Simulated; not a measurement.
# BaCS3 (built on the sites of a database entry of BaCO3): phonons and vibrational spectra, part 2 of 3

Aim: the vibrations of BaCS3 (built on the sites of a database entry of BaCO3), their spectra, and whether the structure is stable.

DFT PBEsol, scalar-relativistic, plane waves, PAW.

So far. Step 4 (Tight relaxation): The largest force component left is 0.69 meV/Å and the pressure is -0.001 GPa, within the tolerances set. The cell now holds 22.15 Å³/atom. The relaxed cell has a = 6.478, c = 9.141 Å (conventional setting).

The structure was built from a prototype and need not be the compound's stable phase.

### Step 5. Linear response at the zone centre

The zone centre comes first: it holds the modes that light can see, as far as symmetry allows. The response to a homogeneous field gives the Born charges and the dielectric tensor, and its change with displacement the Raman tensors.

Input file input.yaml:

```yaml
crystal:
  lattice:
    - [3.2391003176, 1.8700954403, 3.0470884048]
    - [-3.2391003176, 1.8700954403, 3.0470884048]
    - [0.0, -3.7401908806, 3.0470884048]
  atoms:
    - { symbol: Ba, position: [0.1057154144, 0.1057154144, 0.1057154144] }
    - { symbol: C, position: [0.4513926755, 0.4513926755, 0.4513926755] }
    - { symbol: S, position: [0.1386536028, 0.5961196436, 0.5961196436] }
    - { symbol: S, position: [0.5961196436, 0.1386536028, 0.5961196436] }
    - { symbol: S, position: [0.5961196436, 0.5961196436, 0.1386536028] }
kpoints:
  mp_grid: { grid: [6, 6, 6] }
hamiltonian:
  xc: pbesol
scf:
  occupations: { method: fixed }
output:
  eigenvalues: true
phonons:
  method: dfpt
  dielectric: true
  rigid_motions: translations
  raman: true
```

Run with:

```
> dft run input.yaml --threads 8 --pin off --max-ram 14336MiB --backend cpu --events-out ev --progress --plain --runs-dir out
```

Numbers of over 12 decimals in the logs are rounded to 6 here.

The program printed:

```text
[...]
Crystal: 5 atoms, lattice volume = 110.745 Å³
Basis set: ecut = 420 eV, 2165 PW (Γ), exchange–correlation on 72×72×72 points (8 copies of the dense FFT grid, shifted against one another)
Bands: 21, of which v1, the nominal top of the filled ones, is band 16 counted from 1 (15 counted from 0)
Symmetry: 6 space group operations
k-points: 112 of 216 (irreducible under 1 space group operation, time reversal used)
[...]
SCF iter   1: F=—  HF=-8767.755925 eV  |F-HF|=—  |Δ(HF+E_count)|=         —  Δρ=5.03e-3  dr2=3.91e-2  ethr=1.77e-3  ⟨swp⟩=4.8  Hψ=11100  notcnv=0  defer=317
[...]
SCF iter   9: F=-8767.744773 eV  HF=-8767.744773 eV  |F-HF|=1.64e-11  |Δ(HF+E_count)|=  3.02e-10  Δρ=1.04e-7  dr2=1.40e-11  ethr=1.00e-12  ⟨swp⟩=12.7  Hψ=19315  notcnv=0
SCF 1 converged in 9 iterations: F = -8767.744773 eV  dr2 = 1.40e-11
[...]
NSCF: frozen V_eff on 6 k-points
DFPT response loops at Γ: preconditioner auto → Resta (q_TF=auto, 2.218 Å⁻¹)  ε∞=9.3 (no band partly filled); β = 1.00, the filter's whole step (`scf.mixing.beta` (0.50) is not read by the response loops at its default; to damp them type it under 1.00, their step now; it binds the ground state too); Broyden in place of MSR1
── the response to a field inside a basis, on 8×8×8 k-points: an SCF that follows is theirs, and a resumed run solves both again ──
Bands: 17, of which v1, the nominal top of the filled ones, is band 16 counted from 1 (15 counted from 0)
k-points: 60
[...]
Eigensolver: Dense (60 Hₖ)
SCF iter   1: F=—  HF=-8767.739804 eV  |F-HF|=—  |Δ(HF+E_count)|=         —  Δρ=1.03e-4  dr2=3.01e-6  ethr=1.00e-1
[...]
SCF iter   6: F=-8767.739807 eV  HF=-8767.739807 eV  |F-HF|=3.64e-12  |Δ(HF+E_count)|=  7.28e-11  Δρ=5.42e-8  dr2=4.89e-12  ethr=1.00e-12
SCF 1 converged in 6 iterations: F = -8767.739807 eV  dr2 = 4.89e-12
[...]
WARN: field response: ε∞ stands inside a basis, on 8×8×8 points; the force constants stand on the 6×6×6 k-mesh, whose period is 12.65 times the interband length at k = (-0.5000, -0.5000, -0.5000), direct gap 0.691 eV, under 14: take them and everything formed from them as unconverged, and compare with a denser kpoints.mp_grid
SCF converged after 9 iterations
Free energy (F): -8767.744773 eV
[...]
Internal energy: -8767.744773 eV  (E = F + TS)
E sigma→0 (E₀):  -8767.744773 eV
Fermi energy:    6.738064 eV
[...]
--- Band table (eV; the first three rows and the last of 112) ---
  k-point 0: bands = [... 12 lower, 4.3965, 5.7166, 5.7166, 5.9799, 8.1980, 9.1461, 9.1461, 9.2093, ... 1 higher]
  k-point 1: bands = [... 12 lower, 4.4656, 5.4588, 5.5089, 5.8011, 8.2092, 9.3047, 9.5209, 9.5866, ... 1 higher]
  k-point 2: bands = [... 12 lower, 4.3327, 5.2011, 5.2073, 5.4512, 8.3919, 9.7316, 10.3059, 10.5838, ... 1 higher]
  k-point 111: bands = [... 12 lower, 4.8288, 6.2056, 6.2056, 6.7381, 7.4291, 9.3914, 10.9079, 10.9079, ... 1 higher]
--- Phonons (Γ-DFPT): 6 representative perturbations + reference, on 112 of 216 k-points (Σ response iterations 18) ---
  k mesh reduced under 1 symmetry operation, with k and −k counted as one. Each operation leaves every solved perturbation unchanged. A smaller set is not considered because the run solves the response to a homogeneous field
  ASR residual: 5.303e-5 → 0.000e0 eV/Å²; symmetrization residual: 1.421e-6 eV/Å²
  ASR residual per site (eV/Å²): 5.30e-5 4.05e-5 4.01e-5 4.01e-5 4.01e-5
  Γ frequencies (cm⁻¹): 0.00 0.00 0.00 54.47 107.61 107.61 123.20 123.20 129.47 300.90 300.90 489.26 524.55 906.23 906.23
  ε∞ (high-frequency dielectric tensor):
        7.013689     0.000000     0.000000
        0.000000     7.013689     0.000000
        0.000000     0.000000     4.543386
  ε⁰ (static dielectric tensor: ions relaxed, cell fixed):
       13.213949    -0.000000    -0.000000
       -0.000000    13.213949     0.000000
       -0.000000     0.000000    21.848220
  ε⁰ − ε∞ (ionic part):
        6.200260    -0.000000    -0.000000
       -0.000000     6.200260     0.000000
       -0.000000     0.000000    17.304835
  softest optical mode at Γ: 54.47 cm⁻¹; the repairs (sum rule, projections) moved no ω² at Γ by more than (1.18 cm⁻¹)²
  Born effective charges Z* (e; rows j = field, columns β = displacement):
    site 0:
         3.05208    0.00000    0.00000
        -0.00000    3.05208    0.00000
         0.00000    0.00000    2.67939
    site 1:
         2.84070    0.00000    0.00000
        -0.00000    2.84070    0.00000
         0.00000   -0.00000   -0.96295
    site 2:
        -2.32141   -0.61861    0.16137
        -0.61861   -1.60711    0.09317
         0.24560    0.14180   -0.57214
    site 3:
        -2.32141    0.61861   -0.16137
         0.61861   -1.60711    0.09317
        -0.24560    0.14180   -0.57214
    site 4:
        -1.24995   -0.00000   -0.00000
        -0.00000   -2.67857   -0.18634
        -0.00000   -0.28360   -0.57214
  Z* charge neutrality: 1.944e-3 e pre-enforcement
  solved inside a basis spanned on kpoints, on 8×8×8 k-points transformed towards the longest dipole: ε∞ is read to err by 2.4e-2, Z* by 1.7e-2 e (field_mesh: kpoints solves on kpoints); Z* is corrected for what the basis lacks
  Raman tensors (in the event stream and the table raman_tensors.tsv): an entry may err by 5.4e-2 Å², one of the second-order susceptibility by 3.1e-1 pm/V (basis, points and sum rule); their sum over the sites missed zero by 4.838e-4 Å² ahead of its enforcement
  optical modes at Γ without the LO–TO term, one row a degenerate level:
      ω (cm⁻¹)  modes    IR ((D/Å)²/amu)  static Raman (Å⁴/amu)  depolarisation
         54.47      1             2.6515                 2.2361           0.639
        107.61      2             6.3044               243.2579           0.750
        123.20      2             0.5905               442.1678           0.750
        129.47      1             0.0000                 0.0000               —
        300.90      2             0.4449               416.8530           0.750
        489.26      1             0.5307               812.1515           0.032
        524.55      1             0.6853               361.9484           0.062
        906.23      2            45.7271               514.7773           0.750
  optical modes at Γ + LO–TO along q̂ = [1.0000, 0.0000, 0.0000]:
      ω (cm⁻¹)  modes    IR ((D/Å)²/amu)  static Raman (Å⁴/amu)  depolarisation
         54.47      1             2.6515                 2.2361           0.639
        107.61      1             3.1522               121.6289           0.750
        121.24      1             0.0826               274.3164           0.750
        123.20      1             0.2952               221.0839           0.750
        129.47      1             0.0000                 0.0000               —
        144.11      1             2.8291                48.5633           0.750
        300.90      1             0.2225               208.4265           0.750
        301.95      1             0.2379               137.5769           0.750
        489.26      1             0.5307               812.1515           0.032
        524.55      1             0.6853               361.9484           0.062
        906.23      1            22.8635               257.3886           0.750
        940.63      1            23.3839               169.6770           0.750
  optical modes at Γ + LO–TO along q̂ = [0.0000, 1.0000, 0.0000]:
      ω (cm⁻¹)  modes    IR ((D/Å)²/amu)  static Raman (Å⁴/amu)  depolarisation
         54.47      1             2.6515                 2.2361           0.639
        107.61      1             3.1522               121.6289           0.750
        121.24      1             0.0826               274.3164           0.750
        123.20      1             0.2952               221.0839           0.750
        129.47      1             0.0000                 0.0000               —
        144.11      1             2.8291                48.5633           0.750
        300.90      1             0.2225               208.4265           0.750
        301.95      1             0.2379               137.5769           0.750
        489.26      1             0.5307               812.1515           0.032
        524.55      1             0.6853               361.9484           0.062
        906.23      1            22.8635               257.3886           0.750
        940.63      1            23.3839               169.6770           0.750
  optical modes at Γ + LO–TO along q̂ = [0.0000, 0.0000, 1.0000]:
      ω (cm⁻¹)  modes    IR ((D/Å)²/amu)  static Raman (Å⁴/amu)  depolarisation
        107.61      2             6.3044               243.2579           0.750
        118.21      1             2.5407                84.0766           0.018
        123.20      2             0.5905               442.1678           0.750
        129.47      1             0.0000                 0.0000               —
        300.90      2             0.4449               416.8530           0.750
        491.47      1             0.4885              1148.2568           0.035
        527.62      1             0.8384               133.3951           0.072
        906.23      2            45.7271               514.7773           0.750
```

Wall time 3.5 min (8 threads of Arm Neoverse N1, shared host); peak memory 2.4 GiB; 26 min of CPU time.

Numbers from this step:

```
sum-rule residual before enforcement                    : 5.30e-5 eV/Å²
miss of the charge sum rule                             : 0.001944 e
estimated error of the dielectric tensor                : 0.02397
estimated error of the Born charges                     : 0.01745 e
point group                                             : 3m
highest optical mode at the zone centre (no LO-TO term) : 906.2 cm⁻¹
lowest optical zone-centre mode                         : 54.47 cm⁻¹
mean high-frequency dielectric constant                 : 6.190
largest Born charge (third of the trace)                : 2.928 e
mean static dielectric constant                         : 16.09
top of the zone-centre spectrum with the field          : 940.6 cm⁻¹
```

Without the LO-TO term. Patterns of degenerate modes are one choice out of their space. The modes at Γ (shares of kinetic energy by element, %):

| mode | frequency (cm⁻¹) | symmetry | Ba % | C % | S % |
| --- | --- | --- | --- | --- | --- |
| 1 | 0.0 | acoustic | 56 | 5 | 39 |
| 2 | 0.0 | acoustic | 56 | 5 | 39 |
| 3 | 0.0 | acoustic | 56 | 5 | 39 |
| 4 | 54.5 | A1 | 44 | 5 | 51 |
| 5 | 107.6 | E | 35 | 6 | 58 |
| 6 | 107.6 | E | 35 | 6 | 58 |
| 7 | 123.2 | E | 8 | 2 | 90 |
| 8 | 123.2 | E | 8 | 2 | 90 |
| 9 | 129.5 | A2 | 0 | 0 | 100 |
| 10 | 300.9 | E | 1 | 4 | 95 |
| 11 | 300.9 | E | 1 | 4 | 95 |
| 12 | 489.3 | A1 | 0 | 72 | 28 |
| 13 | 524.5 | A1 | 0 | 19 | 81 |
| 14 | 906.2 | E | 0 | 83 | 17 |
| 15 | 906.2 | E | 0 | 83 | 17 |

Displacements in mode 4 (54.5 cm⁻¹), the largest set to 1:
```
Ba1  0.00  0.00  0.78
C2   0.00  0.00 -0.88
S3   0.01  0.01 -1.00
S4  -0.01  0.01 -1.00
S5   0.00 -0.01 -1.00
```

Displacements in mode 10 (300.9 cm⁻¹), the largest set to 1:
```
Ba1  0.00  0.10  0.00
C2   0.00  0.69  0.00
S3   1.00 -0.81  0.05
S4  -1.00 -0.81  0.05
S5   0.00  0.93 -0.10
```

Optical modes at the zone centre, without and with the macroscopic field of the longitudinal modes; each column is sorted by frequency, so a row need not hold one and the same mode. Modes with and without the field, by row:

```csv
rank among optical modes,no field (cm⁻¹),"q along (1, 0, 0) (cm⁻¹)","q along (0, 0, 1) (cm⁻¹)"
1,54.5,54.5,107.6
2,107.6,107.6,107.6
3,107.6,121.2,118.2
4,123.2,123.2,123.2
5,123.2,129.5,123.2
6,129.5,144.1,129.5
7,300.9,300.9,300.9
8,300.9,301.9,300.9
9,489.3,489.3,491.5
10,524.5,524.5,527.6
11,906.2,906.2,906.2
12,906.2,940.6,906.2
```

Born charge (rows field, columns displacement) (e), principal values of the symmetric part by kind of site:

```csv
atom,atoms with these values,low,middle,high,mean
Ba1,1,2.68,3.05,3.05,2.93
C2,1,-0.96,2.84,2.84,1.57
S3,3,-2.70,-1.25,-0.55,-1.50
```

In full for S3:

```
-2.32 -0.62  0.16
-0.62 -1.61  0.09
 0.25  0.14 -0.57
```

High-frequency dielectric tensor:

```
7.01 0.00 0.00
0.00 7.01 0.00
0.00 0.00 4.54
```

Static dielectric tensor (ions relaxed, fixed cell):

```
13.21  0.00  0.00
 0.00 13.21  0.00
 0.00  0.00 21.85
```

Transverse modes. Lines of the infrared spectrum (strongest = 100):

| position (cm⁻¹) | label | relative intensity |
| --- | --- | --- |
| 54 | A1 | 5.8 |
| 108 | E | 14 |
| 123 | E | 1.3 |
| 130 | A2 | 0.0 |
| 301 | E | 1.0 |
| 489 | A1 | 1.2 |
| 525 | A1 | 1.5 |
| 906 | E | 100 |

Activity x (w_L - w)^4 (n + 1)/w, 532 nm, 300 K; the tensors are static ones, while 532 nm light lies above the computed direct gap, where resonance would change the heights; modes without the macroscopic field alone. Lines of the Raman spectrum (strongest = 100):

```
position (cm⁻¹)  label  relative intensity
             54     A1                 2.2
            108      E                  70
            123      E                 100
            130     A2                 0.0
            301      E                  22
            489     A1                  21
            525     A1                 8.6
            906      E                 6.0
```

Static second-order susceptibility (pm/V), twice the coefficient d of second-harmonic generation. Second order susceptibility, by row:

```
field along      xx      yy      zz      yz      xz      xy
          x       0       0       0       0  -81.87  -121.7
          y  -121.7   121.7       0  -81.87       0       0
          z  -81.87  -81.87  -22.22       0       0       0
```

Before it was imposed, the acoustic sum rule was missed by 5.3e-5 eV/Å² and the charge sum rule by 0.0019 e. Small misses are needed for a sound result but don't prove that mesh and cutoff are converged. The lowest optical mode is real, 54.5 cm⁻¹.

The log warns of the k mesh: “the force constants stand on the 6×6×6 k-mesh, whose period is 12.65 times the interband length at k = (-0.5000, -0.5000, -0.5000), direct gap 0.691 eV, under 14: take them and everything formed from them as unconverged”.

[end of part 2 of 3]

[Logs are printed without paths, hosts, clocks, repeated set-up lines and the standing remarks that a program may print on its own settings, such as how far it seeks lower states.]

[Hosts, paths, dates, database ids (printed as entryN), source tags and the programs' standing remarks are cut or masked in the printed files.]
